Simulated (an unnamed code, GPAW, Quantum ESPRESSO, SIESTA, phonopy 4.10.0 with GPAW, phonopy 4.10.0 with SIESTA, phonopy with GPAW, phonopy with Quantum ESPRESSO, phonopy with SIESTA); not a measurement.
# LiCdI3 (Pm-3m): zone-centre modes from displaced atoms, part 2 of 2

Aim: the zone-centre modes of LiCdI3 (Pm-3m) from the forces on displaced atoms, in more than one program.

Quantum ESPRESSO 7.5; DFT LDA, plane waves, GBRV ultrasoft pseudopotentials (first level; the others are named where they enter).

So far, highest optical zone-centre mode (no LO-TO term) (cm⁻¹): step 5 (force constants by phonopy, Quantum ESPRESSO LDA (own cell)) 143.

The structure was built from a prototype and need not be the compound's stable phase.

## (7) From forces to phonons, GPAW LDA

Level of this step: DFT LDA, scalar-relativistic, plane waves, GPAW PAW setups (phonopy 4.10.0 with GPAW).

The input, phonons.py:

```python
import numpy as np
import phonopy

ph = phonopy.load('phonopy_disp.yaml', produce_fc=False, is_nac=False)
f = np.load('forces.npy')
ph.forces = f - f.mean(axis=1, keepdims=True)
ph.produce_force_constants()
ph.symmetrize_force_constants()
ph.run_qpoints([[0, 0, 0]])
print('THz', np.round(ph.qpoints.frequencies[0], 3))
ph.set_irreps([0, 0, 0], degeneracy_tolerance=0.05)
ph.show_irreps()
```

Launch:

```bash
python phonons.py
```

Output:

```text
THz [-5.023 -5.023 -5.023 -0.976 -0.976 -0.976 -0.    -0.     0.     0.591
  0.591  0.591  4.235  4.235  4.235]

-------------------------------
  Irreducible representations
-------------------------------
q-point: [0. 0. 0.]
Point group: m-3m
Point group at q-point: m-3m

Original rotation matrices:

     1         2         3         4         5         6
 --------  --------  --------  --------  --------  --------
  1  0  0  -1  0  0   0 -1  0   0  1  0  -1  0  0   1  0  0
  0  1  0   0 -1  0   1  0  0  -1  0  0   0 -1  0   0  1  0
  0  0  1   0  0 -1   0  0  1   0  0 -1   0  0  1   0  0 -1

     7         8         9        10        11        12
 --------  --------  --------  --------  --------  --------
  0  1  0   0 -1  0   1  0  0  -1  0  0   0 -1  0   0  1  0
 -1  0  0   1  0  0   0 -1  0   0  1  0  -1  0  0   1  0  0
  0  0  1   0  0 -1   0  0 -1   0  0  1   0  0 -1   0  0  1

    13        14        15        16        17        18
 --------  --------  --------  --------  --------  --------
 -1  0  0   1  0  0   0  1  0   0 -1  0   0  0  1   0  0 -1
  0  1  0   0 -1  0   1  0  0  -1  0  0   1  0  0  -1  0  0
  0  0 -1   0  0  1   0  0 -1   0  0  1   0  1  0   0 -1  0

    19        20        21        22        23        24
 --------  --------  --------  --------  --------  --------
  0  0  1   0  0 -1   0  0  1   0  0 -1   0  0  1   0  0 -1
  0 -1  0   0  1  0  -1  0  0   1  0  0   0  1  0   0 -1  0
  1  0  0  -1  0  0   0 -1  0   0  1  0  -1  0  0   1  0  0

    25        26        27        28        29        30
 --------  --------  --------  --------  --------  --------
  0  0 -1   0  0  1   0  0 -1   0  0  1   0  0 -1   0  0  1
  1  0  0  -1  0  0   0 -1  0   0  1  0  -1  0  0   1  0  0
  0 -1  0   0  1  0  -1  0  0   1  0  0   0  1  0   0 -1  0

    31        32        33        34        35        36
 --------  --------  --------  --------  --------  --------
  0  0 -1   0  0  1   0  1  0   0 -1  0   1  0  0  -1  0  0
[...]
37        38        39        40        41        42
 --------  --------  --------  --------  --------  --------
[...]
43        44        45        46        47        48
 --------  --------  --------  --------  --------  --------
[...]
Transformation matrix:

 1.000  0.000  0.000
 0.000  1.000  0.000
 0.000  0.000  1.000

Rotation matrices after transformation matrix:

     E         i        C4        S4       C4^2       sgh
 --------  --------  --------  --------  --------  --------
[...]
C4        S4       C4^2       sgh       C2        sgd
 --------  --------  --------  --------  --------  --------
[...]
C4^2       sgh       C2        sgd       C3        S6
 --------  --------  --------  --------  --------  --------
[...]
C2        sgd       C3        S6        C4        S4
 --------  --------  --------  --------  --------  --------
[...]
C3        S6        C2        sgd       C3        S6
 --------  --------  --------  --------  --------  --------
[...]
C4        S4        C3        S6        C4        S4
 --------  --------  --------  --------  --------  --------
[...]
0  1  0   0 -1  0   0  0  1   0  0 -1   0  0  1   0  0 -1
  1  0  0  -1  0  0   1  0  0  -1  0  0   0 -1  0   0  1  0

    C3        S6        C2        sgd       C3        S6
 --------  --------  --------  --------  --------  --------
  0 -1  0   0  1  0  -1  0  0   1  0  0   0 -1  0   0  1  0
  0  0  1   0  0 -1   0  0  1   0  0 -1   0  0 -1   0  0  1
 -1  0  0   1  0  0   0  1  0   0 -1  0   1  0  0  -1  0  0

    C2        sgd       C3        S6        C4        S4
 --------  --------  --------  --------  --------  --------
 -1  0  0   1  0  0   0  1  0   0 -1  0   1  0  0  -1  0  0
  0  0 -1   0  0  1   0  0 -1   0  0  1   0  0 -1   0  0  1
  0 -1  0   0  1  0  -1  0  0   1  0  0   0  1  0   0 -1  0

Character table:

  1 (  -5.023): T1u
    ( 3,   0.0) ( 3, 180.0) ( 1,   0.0) ( 1, 180.0) ( 1, 180.0) ( 1,   0.0)
    ( 1,   0.0) ( 1, 180.0) ( 1, 180.0) ( 1,   0.0) ( 1, 180.0) ( 1,   0.0)
    ( 1, 180.0) ( 1,   0.0) ( 1, 180.0) ( 1,   0.0) ( 0,   0.0) ( 0,   0.0)
    ( 1, 180.0) ( 1,   0.0) ( 0,   0.0) ( 0,   0.0) ( 1,   0.0) ( 1, 180.0)
    ( 0,   0.0) ( 0,   0.0) ( 1, 180.0) ( 1,   0.0) ( 0,   0.0) ( 0,   0.0)
    ( 1,   0.0) ( 1, 180.0) ( 0,   0.0) ( 0,   0.0) ( 1,   0.0) ( 1, 180.0)
    ( 0,   0.0) ( 0,   0.0) ( 1, 180.0) ( 1,   0.0) ( 0,   0.0) ( 0,   0.0)
    ( 1, 180.0) ( 1,   0.0) ( 0,   0.0) ( 0,   0.0) ( 1,   0.0) ( 1, 180.0)

  4 (  -0.976): T2u
    ( 3,   0.0) ( 3, 180.0) ( 1, 180.0) ( 1,   0.0) ( 1, 180.0) ( 1,   0.0)
    ( 1, 180.0) ( 1,   0.0) ( 1, 180.0) ( 1,   0.0) ( 1,   0.0) ( 1, 180.0)
    ( 1, 180.0) ( 1,   0.0) ( 1,   0.0) ( 1, 180.0) ( 0,   0.0) ( 0,   0.0)
    ( 1,   0.0) ( 1, 180.0) ( 0,   0.0) ( 0,   0.0) ( 1, 180.0) ( 1,   0.0)
    ( 0,   0.0) ( 0,   0.0) ( 1,   0.0) ( 1, 180.0) ( 0,   0.0) ( 0,   0.0)
    ( 1, 180.0) ( 1,   0.0) ( 0,   0.0) ( 0,   0.0) ( 1, 180.0) ( 1,   0.0)
    ( 0,   0.0) ( 0,   0.0) ( 1,   0.0) ( 1, 180.0) ( 0,   0.0) ( 0,   0.0)
    ( 1,   0.0) ( 1, 180.0) ( 0,   0.0) ( 0,   0.0) ( 1, 180.0) ( 1,   0.0)

  7 (  -0.000): T1u
[...]
10 (   0.591): T1u
[...]
13 (   4.235): T1u
    ( 3,   0.0) ( 3, 180.0) ( 1,   0.0) ( 1, 180.0) ( 1, 180.0) ( 1,   0.0)
    ( 1,   0.0) ( 1, 180.0) ( 1, 180.0) ( 1,   0.0) ( 1, 180.0) ( 1,   0.0)
    ( 1, 180.0) ( 1,   0.0) ( 1, 180.0) ( 1,   0.0) ( 0,   0.0) ( 0,   0.0)
    ( 1, 180.0) ( 1,   0.0) ( 0,   0.0) ( 0,   0.0) ( 1,   0.0) ( 1, 180.0)
    ( 0,   0.0) ( 0,   0.0) ( 1, 180.0) ( 1,   0.0) ( 0,   0.0) ( 0,   0.0)
    ( 1,   0.0) ( 1, 180.0) ( 0,   0.0) ( 0,   0.0) ( 1,   0.0) ( 1, 180.0)
    ( 0,   0.0) ( 0,   0.0) ( 1, 180.0) ( 1,   0.0) ( 0,   0.0) ( 0,   0.0)
    ( 1, 180.0) ( 1,   0.0) ( 0,   0.0) ( 0,   0.0) ( 1,   0.0) ( 1, 180.0)
```

Worked out from the results:

- highest optical zone-centre mode (no LO-TO term): 141.2 cm⁻¹
- lowest optical zone-centre mode: -167.5 cm⁻¹

No LO-TO term; unit eigenvectors of the mass-weighted matrix. The modes at Γ (shares of kinetic energy by element, %) (negative means imaginary):

| mode | frequency (cm⁻¹) | symmetry | Li % | Cd % | I % |
| --- | --- | --- | --- | --- | --- |
| 1 | -167.5 | T1u | 96 | 0 | 3 |
| 2 | -167.5 | T1u | 96 | 0 | 3 |
| 3 | -167.5 | T1u | 96 | 0 | 3 |
| 4 | -32.5 | T2u | 0 | 0 | 100 |
| 5 | -32.5 | T2u | 0 | 0 | 100 |
| 6 | -32.5 | T2u | 0 | 0 | 100 |
| 7 | 0.0 | T1u | 1 | 22 | 76 |
| 8 | 0.0 | T1u | 1 | 22 | 76 |
| 9 | 0.0 | T1u | 1 | 22 | 76 |
| 10 | 19.7 | T1u | 2 | 44 | 54 |
| 11 | 19.7 | T1u | 2 | 44 | 54 |
| 12 | 19.7 | T1u | 2 | 44 | 54 |
| 13 | 141.2 | T1u | 0 | 33 | 67 |
| 14 | 141.2 | T1u | 0 | 33 | 67 |
| 15 | 141.2 | T1u | 0 | 33 | 67 |

Displacements in mode 1 (-167.5 cm⁻¹), the largest set to 1:
```
Li1  1.00  0.00  0.00
Cd2  0.01  0.00  0.00
I3  -0.03  0.00  0.00
I4  -0.03  0.00  0.00
I5   0.00  0.00  0.00
```

Displacements in mode 15 (141.2 cm⁻¹), the largest set to 1:
```
Li1 -0.12  0.00  0.00
Cd2 -0.77  0.00  0.00
I3  -0.16  0.00 -0.01
I4  -0.16  0.00  0.00
I5   1.00  0.00  0.00
```

The highest optical mode goes from 142.6 cm⁻¹ in the first level to 141.2 cm⁻¹ in the same cell.

## (8) The two compared: Quantum ESPRESSO LDA GBRV ultrasoft 45 (own cell) and GPAW LDA 650

Modes are matched by rank at each shared wavevector, so modes of unlike symmetry can be paired where their order differs.

Numbers from this step:

| Item | Value |
| --- | --- |
| root-mean-square difference | 0.92 cm⁻¹ |
| largest difference | 1.32 cm⁻¹ |

Mode numbers are those of the first run; the acoustic modes at Γ are left out. Frequencies side by side, by row:

```
q (reciprocal lattice)  mode  Quantum ESPRESSO LDA GBRV ultrasoft 45 (own cell) (cm⁻¹)  GPAW LDA 650 (cm⁻¹)
                 0 0 0     1                                                    -167.2               -167.5
                 0 0 0     2                                                    -167.2               -167.5
                 0 0 0     3                                                    -167.2               -167.5
                 0 0 0     4                                                    -32.69               -32.54
                 0 0 0     5                                                    -32.69               -32.54
                 0 0 0     6                                                    -32.69               -32.54
                 0 0 0    10                                                      18.5                19.72
                 0 0 0    11                                                      18.5                19.72
                 0 0 0    12                                                      18.5                19.72
                 0 0 0    13                                                     142.6                141.2
                 0 0 0    14                                                     142.6                141.2
                 0 0 0    15                                                     142.6                141.2
```

The largest difference on the solved modes is 1.32 cm⁻¹, 0.79 % of the first level's largest frequency in size.

## (9) Forces on displaced atoms, SIESTA LDA SZP

Strictly confined atomic orbitals (SZP) keep the basis small; forces then carry an error of the basis and a ripple from the real-space grid.

This step: DFT LDA, numerical atomic orbitals (SZP), PseudoDojo norm-conserving pseudopotentials converted to PSML (SIESTA 5.4.2).

The input, forces.py:

```python
import os
import numpy as np
from ase.io import read, write
from ase.units import Rydberg
from ase.calculators.siesta import Siesta
from ase.calculators.siesta.parameters import Species
from glob import glob

def calculator(label):
    return Siesta(label='siesta', directory=label, command='mpirun -n 4 siesta < PREFIX.fdf > PREFIX.out', xc='PW92', basis_set='SZP',
                  energy_shift=0.002 * Rydberg, mesh_cutoff=800 * Rydberg, spin='non-polarized', pseudo_path=os.path.abspath('pseudo'), symlink_pseudos=True,
                  species=[Species(symbol=e, basis_set='SZP', pseudopotential=e + '.psml') for e in ['Li', 'Cd', 'I']],
                  fdf_arguments={'kgrid.MonkhorstPack': ['6 0 0 0.0', '0 6 0 0.0', '0 0 6 0.0'], 'SCF.DM.Tolerance': 1e-6, 'MaxSCFIterations': 200, 'SCF.MustConverge': True,
                                 'ElectronicTemperature': '0.1 eV', 'SCF.Mixer.Weight': 0.2, 'SCF.Mixer.History': 8, 'Diag.ParallelOverK': True, 'PAO.Polarization.NonPerturbative': True,
                                 'Grid.CellSampling': ['0.5 0.5 0.0', '0.5 0.0 0.5', '0.0 0.5 0.5']})

forces = []
for name in sorted(glob('POSCAR-*')):
    atoms = read(name, format='vasp')
    atoms.calc = calculator(name.replace('POSCAR', 'disp'))
    forces.append(atoms.get_forces())
    print(name, 'energy', round(atoms.get_potential_energy(), 6), 'eV  largest force', round(float(abs(forces[-1]).max()), 5), 'eV/A', flush=True)
np.save('forces.npy', np.array(forces))
```

The input, POSCAR:

```
Li Cd I 
 1.0000000000000000
     5.7406104999999990    0.0000000000000000    0.0000000000000000
     0.0000000000000000    5.7406104999999990    0.0000000000000000
     0.0000000000000000    0.0000000000000000    5.7406104999999990
 Li  Cd  I  
   1   1   3
Direct
  0.0000000000000000  0.0000000000000000  0.0000000000000000
  0.5000000000000000  0.5000000000000000  0.5000000000000000
  0.5000000000000000  0.5000000000000000  0.0000000000000000
  0.5000000000000000  0.0000000000000000  0.5000000000000000
  0.0000000000000000  0.5000000000000000  0.5000000000000000
```

The input, displace.py:

```python
import phonopy
from phonopy.interface.calculator import read_crystal_structure, write_supercells_with_displacements

cell, info = read_crystal_structure('POSCAR', interface_mode='vasp')
ph = phonopy.Phonopy(cell, supercell_matrix=[1, 1, 1], primitive_matrix='P')
ph.generate_displacements(distance=0.02)
write_supercells_with_displacements('vasp', ph.supercell, ph.supercells_with_displacements)
ph.save('phonopy_disp.yaml')
print(len(ph.supercells_with_displacements), 'displaced supercells of', len(ph.supercell), 'atoms')
```

Launch:

```bash
python displace.py
python forces.py
```

Output:

```text
POSCAR-001 energy -6026.772307 eV  largest force 0.01242 eV/A
POSCAR-002 energy -6026.771495 eV  largest force 0.10551 eV/A
POSCAR-003 energy -6026.77152 eV  largest force 0.10464 eV/A
```

Numbers from this step:

```
net force left over, by displaced cell : 1.00e-5, 6.00e-5, 1.00e-5 eV/Å
```

The largest force components lie between 0.012 and 0.11 eV/Å.

## (10) From forces to phonons, SIESTA LDA SZP

phonons.py is that of step 7.

Launch:

```bash
python phonons.py
```

Output:

```text
THz [-4.779 -4.779 -4.779 -1.116 -1.116 -1.116 -0.665 -0.665 -0.665 -0.
  0.     0.     4.785  4.785  4.785]

-------------------------------
  Irreducible representations
-------------------------------
q-point: [0. 0. 0.]
Point group: m-3m
Point group at q-point: m-3m

Original rotation matrices:

     1         2         3         4         5         6
 --------  --------  --------  --------  --------  --------
  1  0  0  -1  0  0   0 -1  0   0  1  0  -1  0  0   1  0  0
  0  1  0   0 -1  0   1  0  0  -1  0  0   0 -1  0   0  1  0
  0  0  1   0  0 -1   0  0  1   0  0 -1   0  0  1   0  0 -1

     7         8         9        10        11        12
 --------  --------  --------  --------  --------  --------
[...]
13        14        15        16        17        18
 --------  --------  --------  --------  --------  --------
[...]
37        38        39        40        41        42
[...]
43        44        45        46        47        48
[...]
Transformation matrix:

 1.000  0.000  0.000
 0.000  1.000  0.000
[...]
C2        sgd       C3        S6        C4        S4
[...]
C3        S6        C2        sgd       C3        S6
[...]
C4        S4        C3        S6        C4        S4
[...]
C3        S6        C2        sgd       C3        S6
 --------  --------  --------  --------  --------  --------
[...]
C2        sgd       C3        S6        C4        S4
 --------  --------  --------  --------  --------  --------
[...]
0  0 -1   0  0  1   0  0 -1   0  0  1   0  0 -1   0  0  1
  0 -1  0   0  1  0  -1  0  0   1  0  0   0  1  0   0 -1  0

Character table:

  1 (  -4.779): T1u
    ( 3,   0.0) ( 3, 180.0) ( 1,   0.0) ( 1, 180.0) ( 1, 180.0) ( 1,   0.0)
    ( 1,   0.0) ( 1, 180.0) ( 1, 180.0) ( 1,   0.0) ( 1, 180.0) ( 1,   0.0)
    ( 1, 180.0) ( 1,   0.0) ( 1, 180.0) ( 1,   0.0) ( 0,   0.0) ( 0,   0.0)
[...]
4 (  -1.116): T2u
[...]
7 (  -0.665): T1u
[...]
10 (  -0.000): T1u
[...]
13 (   4.785): T1u
[...]
( 0,   0.0) ( 0,   0.0) ( 1, 180.0) ( 1,   0.0) ( 0,   0.0) ( 0,   0.0)
    ( 1, 180.0) ( 1,   0.0) ( 0,   0.0) ( 0,   0.0) ( 1,   0.0) ( 1, 180.0)
```

Numbers from this step:

```yaml
highest_optical_zone_centre_mode_no_lo_to_term: 159.6 cm⁻¹
lowest_optical_zone_centre_mode: -159.4 cm⁻¹
```

No LO-TO term; unit eigenvectors of the mass-weighted matrix. Modes at Γ, with each element's share of the kinetic energy (negative means imaginary):

```csv
mode,frequency (cm⁻¹),symmetry,Li %,Cd %,I %
1,-159.4,T1u,96,0,4
2,-159.4,T1u,96,0,4
3,-159.4,T1u,96,0,4
4,-37.2,T2u,0,0,100
5,-37.2,T2u,0,0,100
6,-37.2,T2u,0,0,100
7,-22.2,T1u,3,43,55
8,-22.2,T1u,3,43,55
9,-22.2,T1u,3,43,55
10,0.0,T1u,1,22,76
11,0.0,T1u,1,22,76
12,0.0,T1u,1,22,76
13,159.6,T1u,0,35,65
14,159.6,T1u,0,35,65
15,159.6,T1u,0,35,65
```

Displacements in mode 1 (-159.4 cm⁻¹), the largest set to 1:
```
Li1  0.00  0.31  1.00
Cd2  0.00  0.00  0.01
I3   0.00 -0.01  0.00
I4   0.00  0.00 -0.03
I5   0.00 -0.01 -0.03
```

Displacements in mode 7 (-22.2 cm⁻¹), the largest set to 1:
```
Li1 -1.00  0.12 -0.23
Cd2  0.97 -0.12  0.22
I3  -0.64  0.08  0.11
I4  -0.64 -0.06 -0.15
I5   0.49  0.08 -0.15
```

The highest optical mode goes from 143 cm⁻¹ in the first level to 160 cm⁻¹ in the same cell.

## (11) Side by side: Quantum ESPRESSO LDA GBRV ultrasoft 45 (own cell) and SIESTA LDA SZP

Numbers from this step:

- root-mean-square difference: 22.5 cm⁻¹
- largest difference: 40.69 cm⁻¹

Optical modes, paired by symmetry label. Frequencies side by side, by row:

| q (reciprocal lattice) | mode | Quantum ESPRESSO LDA GBRV ultrasoft 45 (own cell) (cm⁻¹) | SIESTA LDA SZP (cm⁻¹) |
| --- | --- | --- | --- |
| 0 0 0 | 1 | -167.2 | -159.4 |
| 0 0 0 | 2 | -167.2 | -159.4 |
| 0 0 0 | 3 | -167.2 | -159.4 |
| 0 0 0 | 4 | -32.69 | -37.23 |
| 0 0 0 | 5 | -32.69 | -37.23 |
| 0 0 0 | 6 | -32.69 | -37.23 |
| 0 0 0 | 10 | 18.5 | -22.19 |
| 0 0 0 | 11 | 18.5 | -22.19 |
| 0 0 0 | 12 | 18.5 | -22.19 |
| 0 0 0 | 13 | 142.6 | 159.6 |
| 0 0 0 | 14 | 142.6 | 159.6 |
| 0 0 0 | 15 | 142.6 | 159.6 |

The largest difference on the solved modes is 40.7 cm⁻¹, 24 % of the first level's largest frequency in size, on a mode that goes from 18 to 22i cm⁻¹.

## (12) All levels side by side

Results are set side by side.

Optical modes at the zone centre, no LO-TO term. Levels:

```csv
level,volume (Å³/atom),highest (cm⁻¹),median (cm⁻¹),lowest optical (cm⁻¹),imaginary modes
Quantum ESPRESSO LDA GBRV ultrasoft 45 (own cell),37.84,142.6,-7.1,-167.2,6
GPAW LDA 650,37.84,141.2,-6.4,-167.5,6
SIESTA LDA SZP,37.84,159.6,-29.7,-159.4,9
```

The highest mode spans 141.2 to 159.6 cm⁻¹ over the rows.

## (13) Summary of results

```
space group after relaxation                                                       : Pm-3m
highest and lowest optical mode, Quantum ESPRESSO LDA GBRV ultrasoft 45 (own cell) : 143 and -167 cm⁻¹
highest and lowest optical mode, GPAW LDA 650                                      : 141 and -168 cm⁻¹
highest and lowest optical mode, SIESTA LDA SZP                                    : 160 and -159 cm⁻¹
highest optical zone-centre mode (no LO-TO term) (first level)                     : 142.6 cm⁻¹
```

With Quantum ESPRESSO LDA the optical modes of LiCdI3 at the zone centre run from 167i to 143 cm⁻¹, so the structure is a saddle point at this level. In the first level's cell, GPAW LDA 650 misses Quantum ESPRESSO LDA GBRV ultrasoft 45 by 0.55 %, and SIESTA LDA SZP, the farthest, misses it by 13 % of its largest frequency in size (root mean square). GPAW LDA 650 and SIESTA LDA SZP stand 14 % apart by the same measure. Imaginary modes count as negative numbers here; near zero a small change of the force constants moves a frequency far, so these shares overstate differences in soft modes and another measure could rank the levels otherwise. Where modes are paired by rank, a crossing of modes can hide larger changes than these shares show. Every level has imaginary modes at the zone centre, so this structure is a saddle point. These are harmonic frequencies at zero temperature: anharmonic shifts and linewidths and thermal expansion are left out. Spin-orbit coupling is left out, which can matter for the heavy elements here. The functional closes or nearly closes the gap here, so the crystal was run with smearing as for a metal, whatever it is in nature. The unnamed code's run uses PAW files made for PBE under another functional. The structure is a hypothetical one, built on a prototype. The electrons are smeared by 0.1 eV in the forces, which acts like an electron temperature; in a metal or semimetal, modes can move by several per cent with it and with the k mesh.

[Host names and launcher messages were left out of these logs when they were recorded.]

[Logs are printed without paths, hosts, clocks, repeated set-up lines and the standing remarks that a program may print on its own settings, such as how far it seeks lower states.]

[Hosts, paths, dates, database ids (printed as entryN), source tags and the programs' standing remarks are cut or masked in the printed files.]
